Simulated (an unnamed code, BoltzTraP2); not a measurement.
# Carriers in Al2SbP (invented, CuAu-ordered zincblende type)

Wanted: the gap, valleys, effective masses and constant-relaxation-time transport of Al2SbP (invented, CuAu-ordered zincblende type).

Main program and level: unnamed code; DFT LDA, scalar-relativistic, plane waves, PAW.

### Step 1. Starting point

The structure is tetragonal, space group P-4m2 (No. 115). The conventional cell has a = 4.033 Å, b = 4.033 Å, c = 5.704 Å, α = 90.00°, β = 90.00°, γ = 90.00°. Nearest to P lie 4 Al at 2.47 Å. Sb has 4 Al at 2.47 Å nearest. Nearest to Al lie 2 P at 2.47 Å and 2 Sb at 2.47 Å. Farther neighbours are not listed.

### Step 2. A first look on a coarse mesh

A coarse mesh with broad smearing shows cheaply whether there is a gap and how far the cell is from rest. The later settings follow from it.

The input, input.yaml:

```yaml
crystal:
  lattice:
    - [4.03349, 0.0, 0.0]
    - [0.0, 4.03349, 0.0]
    - [0.0, 0.0, 5.70422]
  atoms:
    - { symbol: P, position: [0.0, 0.0, 0.0] }
    - { symbol: Sb, position: [0.5, 0.5, 0.5] }
    - { symbol: Al, position: [0.0, 0.5, 0.25] }
    - { symbol: Al, position: [0.5, 0.0, 0.75] }
kpoints:
  mp_grid: { grid: [4, 4, 4] }
hamiltonian:
  xc: lda
scf:
  occupations: { method: gaussian, width: 0.1 }
output:
  forces: true
  stress: true
  eigenvalues: true
```

Launch:

```sh
> dft run input.yaml --threads 2 --pin off --max-ram 5120MiB --backend cpu --events-out ev --progress --plain --runs-dir out
```

Numbers of over 12 decimals in the logs are rounded to 6 here.

The log of the run:

```text
Engine: dft, x86_64-unknown-linux-gnu
Pseudopotentials: kind: paw
Pseudopotential: P, paw, valence charge 5, recommended cutoff 420 eV (normal), P.paw
Pseudopotential: Sb, paw, valence charge 15, recommended cutoff 420 eV (normal), Sb.paw
Pseudopotential: Al, paw, valence charge 3, recommended cutoff 420 eV (normal), Al.paw
Functional definition: SPW92
  exchange = slater_x
  correlation = pw_c
Crystal: 4 atoms, lattice volume = 92.802 Å³
Basis set: ecut = 420 eV, 1827 PW (Γ)
Bands: 17, of which v1, the nominal top of the filled ones, is band 13 counted from 1 (12 counted from 0)
Symmetry: 8 space group operations
Space group: P-4m2 (ITA 115), of the structure as read, at distance tolerance 4.5e-5 Å
k-points: 18 of 64 (time reversal used)
Non-local potential: P, projectors of the file, l = 0: 2, l = 1: 2, l = 2: 2
Non-local potential: Sb, projectors of the file, l = 0: 2, l = 1: 2, l = 2: 2, l = 3: 2
Non-local potential: Al, projectors of the file, l = 0: 2, l = 1: 2, l = 2: 1
PAW form: soft (Blöchl's): semilocal exchange-correlation on the pseudo side does not see the compensation charge
PAW frozen core: P, regenerated for the run's functional, and the local potential with it (the file was generated under x = pbe(κ = 0.804, μ = 0.219515), c = pbe(β = 0.066725))
PAW frozen core: Sb, regenerated for the run's functional, and the local potential with it (the file was generated under x = pbe(κ = 0.804, μ = 0.219515), c = pbe(β = 0.066725))
PAW frozen core: Al, regenerated for the run's functional, and the local potential with it (the file was generated under x = pbe(κ = 0.804, μ = 0.219515), c = pbe(β = 0.066725))
PAW one-centre angular grid: P, 110 points (default); XC on 64 Gauss nodes
PAW one-centre angular grid: Sb, 590 points (default); XC on 64 Gauss nodes
PAW one-centre angular grid: Al, 110 points (default); XC on 64 Gauss nodes
Initial density: superposition of atomic densities (neutral atoms: chi_scale 0, normalization atom), corrected by the library's trained network
Initial wavefunctions: pseudopotential atomic-orbital guess
Functional: x = slater, c = lda
SCF iter   1: F=—  HF=-8088.281057 eV  |F-HF|=—  |Δ(HF+E_count)|=         —  Δρ=5.11e-3  dr2=2.41e-2  ethr=1.77e-3  ⟨swp⟩=7.1  Hψ=1938  notcnv=0
preconditioner: auto → Resta (q_TF=auto, 2.207 Å⁻¹)  ε∞=4.7  [insulator: Δε(μ)=0.869 eV  Ē_g=8.038 eV  σ=0.100 eV  W_gap=1.00  n_scr=20 (ndim 8)  ℏωp=15.4 eV  f_vac=0.000  D(μ)=0.00/eV (n_scr^D=0)  ε∞_Penn≈4.7]
SCF iter   2: F=—  HF=-8088.275058 eV  |F-HF|=—  |Δ(HF+E_count)|=   6.00e-3  Δρ=2.55e-3  dr2=5.12e-3  ethr=9.27e-5  ⟨swp⟩=1.9  Hψ=492  notcnv=0
SCF iter   3: F=—  HF=-8088.273511 eV  |F-HF|=—  |Δ(HF+E_count)|=   1.55e-3  Δρ=3.88e-4  dr2=1.67e-4  ethr=1.97e-5  ⟨swp⟩=2.3  Hψ=431  notcnv=0
SCF iter   4: F=—  HF=-8088.273485 eV  |F-HF|=—  |Δ(HF+E_count)|=   2.59e-5  Δρ=8.42e-5  dr2=8.47e-6  ethr=6.43e-7  ⟨swp⟩=2.3  Hψ=437  notcnv=0
SCF iter   5: F=—  HF=-8088.273486 eV  |F-HF|=—  |Δ(HF+E_count)|=   8.56e-7  Δρ=2.87e-5  dr2=6.89e-7  ethr=3.26e-8  ⟨swp⟩=2.1  Hψ=540  notcnv=0
SCF iter   6: F=-8088.273486 eV  HF=-8088.273486 eV  |F-HF|=1.32e-9  |Δ(HF+E_count)|=   4.40e-8  Δρ=5.20e-6  dr2=2.93e-8  ethr=3.85e-10  ⟨swp⟩=8.6  Hψ=1725  notcnv=0
SCF 1 converged in 6 iterations: F = -8088.273486 eV  dr2 = 2.93e-8
  greatest PAW one-centre occupation: 0.998 electrons in one spin orbital (limit 2), on the Sb atom at site 1 (counted from 0), in its partial waves of l = 2
SCF converged after 6 iterations
Free energy (F): -8088.273486 eV
Harris-Foulkes:  -8088.273486 eV  (|F-HF|=1.32e-9)
Internal energy: -8088.273486 eV  (E = F + TS)
E sigma→0 (E₀):  -8088.273486 eV
Fermi energy:    6.613158 eV
--- Per-component energies (eV) ---
  E_band       = -193.105478
  E_kinetic    = 328.692850
  E_local      = -2154.309094  (includes V_loc(G=0)·N_el)
  E_nonlocal   = 426.305016
  E_hartree    = 970.311256
  E_xc         = -278.675564
  E_vxc        = -218.084119  (∫ρ·V_xc dr)
  E_paw        = -5856.062073  (= ΣΔE_a)
  E_vpaw       = -516.336800  (= ΣTr[D̂ρ^β])
  E_aug_tail   = -0.000008  (compensation charges beyond the density's cutoff)
  E_ewald      = -1525.323475
  E_core_change = 0.787608  (= ΣΔE_core)
  E_smearing   = -0.000000  (= −TS)
  E_closure    = -0.000000  (closes the sum)
  Σ components = -8088.273486   (vs F -8088.273486, Δ=0.00e0)
--- Forces (eV/Å), atoms counted from 1 ---
  atom   1  P     -0.00000000     0.00000000     0.00000000
  atom   2  Sb    -0.00000000     0.00000000     0.00000000
  atom   3  Al     0.00000000    -0.00000000    -2.39094864
  atom   4  Al     0.00000000    -0.00000000     2.39094864
  max |Σ_I F_I| component: 1.04e-16 eV/Å
--- Stress (GPa, compression-positive) ---
        4.616280       0.000000       0.000000
        0.000000       4.616280      -0.000000
        0.000000      -0.000000       3.261537
  P = ⅓ Tr σ = 4.1647 GPa (41.647 kbar)
--- Band table (eV; the first three rows and the last of 18) ---
  k-point 0: bands = [... 9 lower, 3.8707, 6.1281, 6.1659, 6.1659, 7.2649, 7.9716, 8.8995, 9.9537]
  k-point 1: bands = [... 9 lower, 4.0917, 4.8932, 5.6208, 5.6208, 7.5697, 8.4269, 9.2942, 10.0659]
  k-point 2: bands = [... 9 lower, 4.6498, 4.6498, 4.8090, 4.8090, 8.1928, 8.3950, 9.6772, 9.7087]
  k-point 17: bands = [... 9 lower, 2.8317, 2.8317, 3.1497, 3.1991, 9.7126, 10.7046, 11.0763, 11.3315]
```

It took 1.2 s on 2 threads of Intel Xeon Platinum 8375C at 2.90GHz (Ice Lake), shared host; peak memory 0.37 GiB; 2.3 s of CPU time.

The column dr2 measures how far the density is from self-consistency, as an energy; F and HF (Harris–Foulkes) agree once it is small.

A gap read on the k-mesh alone can miss the band edges.

Numbers from this step:

```
free energy                         : -8088.2735 eV
pressure                            : 4.165 GPa
energy per atom                     : -2022.0684 eV
volume per atom                     : 23.20 Å³
VBM k                               : 0, 0, 0
CBM k                               : -0.5, -0.5, 0
gap on the ground-state mesh        : 0.8867 eV
direct gap on the ground-state mesh : 1.099 eV
```

Force by atom:

```
atom  x (eV/Å)  y (eV/Å)  z (eV/Å)  size
  P1      0.00      0.00      0.00  0.00
 Sb2      0.00      0.00      0.00  0.00
 Al3      0.00      0.00     -2.39  2.39
 Al4      0.00      0.00      2.39  2.39
```

The cell starts compressed (4.2 GPa), and the mesh shows a gap of 0.89 eV.

### Step 3. Rough relaxation

The start is far from rest, so a rough relaxation on the coarse mesh comes first.

input.yaml: that of step 2 with these lines changed.

```diff
@@ -11,3 +11,3 @@
 kpoints:
-  mp_grid: { grid: [4, 4, 4] }
+  mp_grid: { grid: [6, 6, 4] }
 hamiltonian:
@@ -20 +20,6 @@
   eigenvalues: true
+relax:
+  adjacent_minimum: "off"
+  f_tol: 0.05
+  max_steps: 80
+  cell: { stress_tol: 0.5 }
```

The log of the run:

```text
[...]
Crystal: 4 atoms, lattice volume = 92.802 Å³
Basis set: ecut = 420 eV, 1827 PW (Γ)
Bands: 17, of which v1, the nominal top of the filled ones, is band 13 counted from 1 (12 counted from 0)
Symmetry: 8 space group operations
[...]
k-points: 30 of 144 (time reversal used)
[...]
SCF iter   1: F=—  HF=-8088.360864 eV  |F-HF|=—  |Δ(HF+E_count)|=         —  Δρ=5.27e-3  dr2=2.66e-2  ethr=1.77e-3  ⟨swp⟩=7.3  Hψ=3216  notcnv=0
[...]
SCF iter   6: F=-8088.353038 eV  HF=-8088.353038 eV  |F-HF|=2.15e-9  |Δ(HF+E_count)|=   1.24e-7  Δρ=5.52e-6  dr2=3.21e-8  ethr=3.85e-10  ⟨swp⟩=8.6  Hψ=2908  notcnv=0
SCF 1 converged in 6 iterations: F = -8088.353038 eV  dr2 = 3.21e-8
[...]
relax step   1: F+E_penalty+E_count = -8088.35303775 eV  Δ(F+E_penalty+E_count) = +0.000e0 eV  max|allowed force component| = 2.396e0 eV/Å  Δτ_max = 0.0000 Å  P = +4.044 GPa  Ω = 92.802 Å³  (6 SCF iters, dr2 threshold 1.00e-7 eV, accepted)
Crystal: 4 atoms, lattice volume = 96.929 Å³
Basis set: ecut = 420 eV, 1891 PW (Γ)
[...]
iter 1 solved again at ethr=2.34e-4 eV; its pass at ethr=3.10e-3 eV (dr2=6.08e-2 eV) is discarded
[...]
SCF iter   6: F=-8088.737299 eV  HF=-8088.737299 eV  |F-HF|=2.18e-8  |Δ(HF+E_count)|=   2.18e-7  Δρ=1.20e-5  dr2=1.64e-7  ethr=1.54e-9  ⟨swp⟩=9.3  Hψ=2915  notcnv=0
SCF 2 converged in 6 iterations: F = -8088.737299 eV  dr2 = 1.64e-7
relax step   2: F+E_penalty+E_count = -8088.73729878 eV  Δ(F+E_penalty+E_count) = -3.843e-1 eV  max|allowed force component| = 4.794e-1 eV/Å  Δτ_max = 0.1950 Å  P = -0.980 GPa  Ω = 96.929 Å³  energy of the carried Pulay correction = -9.879e-4 eV  (6 SCF iters, dr2 threshold 4.00e-7 eV, accepted)
Crystal: 4 atoms, lattice volume = 96.068 Å³
[...]
SCF iter   5: F=-8088.758092 eV  HF=-8088.758092 eV  |F-HF|=1.49e-8  |Δ(HF+E_count)|=   1.69e-8  Δρ=4.40e-6  dr2=3.55e-8  ethr=1.54e-9  ⟨swp⟩=5.9  Hψ=2159  notcnv=0
SCF 3 converged in 5 iterations: F = -8088.758092 eV  dr2 = 3.55e-8
relax step   3: F+E_penalty+E_count = -8088.75809174 eV  Δ(F+E_penalty+E_count) = -2.079e-2 eV  max|allowed force component| = 4.086e-2 eV/Å  Δτ_max = 0.0327 Å  P = -0.246 GPa  Ω = 96.068 Å³  energy of the carried Pulay correction = -7.853e-4 eV  (5 SCF iters, dr2 threshold 4.00e-7 eV, accepted)
[...]
SCF iter   1: F=—  HF=-8088.759003 eV  |F-HF|=—  |Δ(HF+E_count)|=         —  Δρ=3.16e-5  dr2=1.42e-7  ethr=5.21e-7  ⟨swp⟩=3.7  Hψ=4716  notcnv=0
eigensolver tolerance schedule: the retry pair's looser diagonalisation over-reported the residual by 952.78 of it (diagonalisation noise at 0.19 of the residual, at the tolerance the schedule requests for it); recorded, not acted on — ethr = c·dr2/N_el stays at c = 1.0e-1
[...]
SCF iter   2: F=—  HF=-8088.759002 eV  |F-HF|=—  |Δ(HF+E_count)|=   1.25e-6  Δρ=1.61e-5  dr2=4.24e-8  ethr=5.46e-10  ⟨swp⟩=2.8  Hψ=1038  notcnv=0
[...]
SCF iter   4: F=-8088.759002 eV  HF=-8088.759002 eV  |F-HF|=2.46e-10  |Δ(HF+E_count)|=  2.41e-10  Δρ=7.02e-7  dr2=8.69e-10  ethr=1.54e-11  ⟨swp⟩=7.3  Hψ=2291  notcnv=0
SCF 4 converged in 4 iterations: F = -8088.759002 eV  dr2 = 8.69e-10
relax step   4: F+E_penalty+E_count = -8088.75900182 eV  Δ(F+E_penalty+E_count) = -9.101e-4 eV  max|allowed force component| = 4.068e-2 eV/Å  Δτ_max = 0.0000 Å  P = -0.233 GPa  Ω = 96.068 Å³  stress off target by 3.54e-1 GPa  SCF on the basis re-selected at this cell (its energy is not comparable with the rows above)  (4 SCF iters)
basis re-selected at this cell: Δ(F+E_penalty+E_count) = -9.101e-4 eV, ΔP = +0.013 GPa vs the last step (what re-selecting the basis moved, of the pressure what is left beyond the Pulay correction that the steps carried, after the strain that the cell walked since its last selection, with what the two solves' SCF thresholds leave and, on support functions, any second-order correction that the steps lacked; it is no measure of the basis error at this ecutwfc). The dense FFT grid was sized anew with the basis: this SCF ran on 30×30×40 points, the steps before it on 27×27×40, so part of this shift can come from that change (see relax.cell in the input reference). [rest of the remark cut]
SCF converged after 4 iterations
Free energy (F): -8088.759002 eV
[...]
Internal energy: -8088.759001 eV  (E = F + TS)
E sigma→0 (E₀):  -8088.759001 eV
Entropy (-TS):   -0.000001 eV (-0.000 meV/atom)
Fermi energy:    6.293484 eV
[...]
--- Forces (eV/Å), atoms counted from 1 ---
  atom   1  P      0.00000000    -0.00000000     0.00000000
  atom   2  Sb     0.00000000    -0.00000000     0.00000000
  atom   3  Al    -0.00000000     0.00000000     0.04068099
  atom   4  Al    -0.00000000     0.00000000    -0.04068099
  max |Σ_I F_I| component: 4.86e-17 eV/Å
--- Stress (GPa, compression-positive) ---
       -0.354074      -0.000000       0.000000
       -0.000000      -0.354074      -0.000000
        0.000000      -0.000000       0.009164
  P = ⅓ Tr σ = -0.2330 GPa (-2.330 kbar)
--- Band table (eV; the first three rows and the last of 30) ---
  k-point 0: bands = [... 9 lower, 3.2631, 5.7493, 6.0166, 6.0166, 6.5592, 7.3611, 8.5374, 9.5676]
  k-point 1: bands = [... 9 lower, 3.4063, 4.4476, 5.5564, 5.5564, 7.0377, 7.7017, 9.1258, 9.6501]
  k-point 2: bands = [... 9 lower, 3.5996, 3.5996, 5.1155, 5.1155, 7.5420, 7.7595, 9.3670, 9.6704]
  k-point 29: bands = [... 9 lower, 2.6085, 2.6085, 2.8789, 2.8888, 9.8156, 9.9435, 10.8254, 10.8254]
--- Relaxed structure (3 steps of the walk, 3 accepted, 1 SCFs on fresh bases) ---
  F+E_penalty+E_count = -8088.75900182 eV   max|allowed force component| = 4.068e-2 eV/Å   (the final SCF, on the basis selected at the relaxed cell)
  cell:  # Å, volume = 96.0681 Å³
    - [4.088980, 0, 3.804782142351211e-18]
    - [0, 4.088980, 0]
    - [5.3807780339216474e-18, 0, 5.745782]
  atoms:
    - { symbol: P, position: [0, 0, 0] }
    - { symbol: Sb, position: [0.5, 0.5, 0.5] }
    - { symbol: Al, position: [1.1169473095454959e-18, 0.5, 0.221544] }
    - { symbol: Al, position: [0.5, 0, 0.778456] }
```

It took 8.9 s on 2 threads; peak memory 0.41 GiB; 17 s of CPU time.

Relaxation path:

| step | energy less that of the first step (eV) | largest force component (eV/Å) | pressure (GPa) | volume (Å³) |
| --- | --- | --- | --- | --- |
| 1 | 0.0000 | 2.3960 | 4.04 | 92.80 |
| 2 | -0.3843 | 0.4794 | -0.98 | 96.93 |
| 3 | -0.4051 | 0.0409 | -0.25 | 96.07 |
| 4* | -0.4060 | 0.0407 | -0.23 | 96.07 |

Relaxation steps marked * repeat the geometry before them on a plane-wave basis chosen anew for their cell, so energy and pressure can jump there.

The run keeps the 8 symmetry operations that it works with, so distortions that break them were not tested.

```csv
"conventional cell, symmetrised",before,after,change
a (Å),4.033,4.089,+1.4 %
b (Å),4.033,4.089,+1.4 %
c (Å),5.704,5.746,+0.7 %
volume (Å³/atom),23.20,24.02,+3.5 %
```

The atoms that moved most (Å, as changes of fractional coordinates times the final cell):

```csv
atom,dx,dy,dz,length
Al4,0.000,0.000,0.163,0.163
Al3,0.000,0.000,-0.163,0.163
```

This step gave:

```yaml
free_energy: -8088.7590 eV
pressure: -0.2330 GPa
energy_per_atom: -2022.1898 eV
volume_per_atom: 24.02 Å³
cbm_k: 0, 0, 0
gap_on_the_ground_state_mesh: 0.5426 eV
direct_gap_on_the_ground_state_mesh: 0.5426 eV
```

The relaxation ends with a largest force component of 0.041 eV/Å and a pressure of -0.23 GPa.

[end of part 1 of 4]

[Launcher and loader lines and one remark on files are left out of these logs.]

[Logs are printed without paths, hosts, clocks, repeated set-up lines and the standing remarks that a program may print on its own settings, such as how far it seeks lower states.]

[Hosts, paths, dates, database ids (printed as entryN), source tags and the programs' standing remarks are cut or masked in the printed files.]
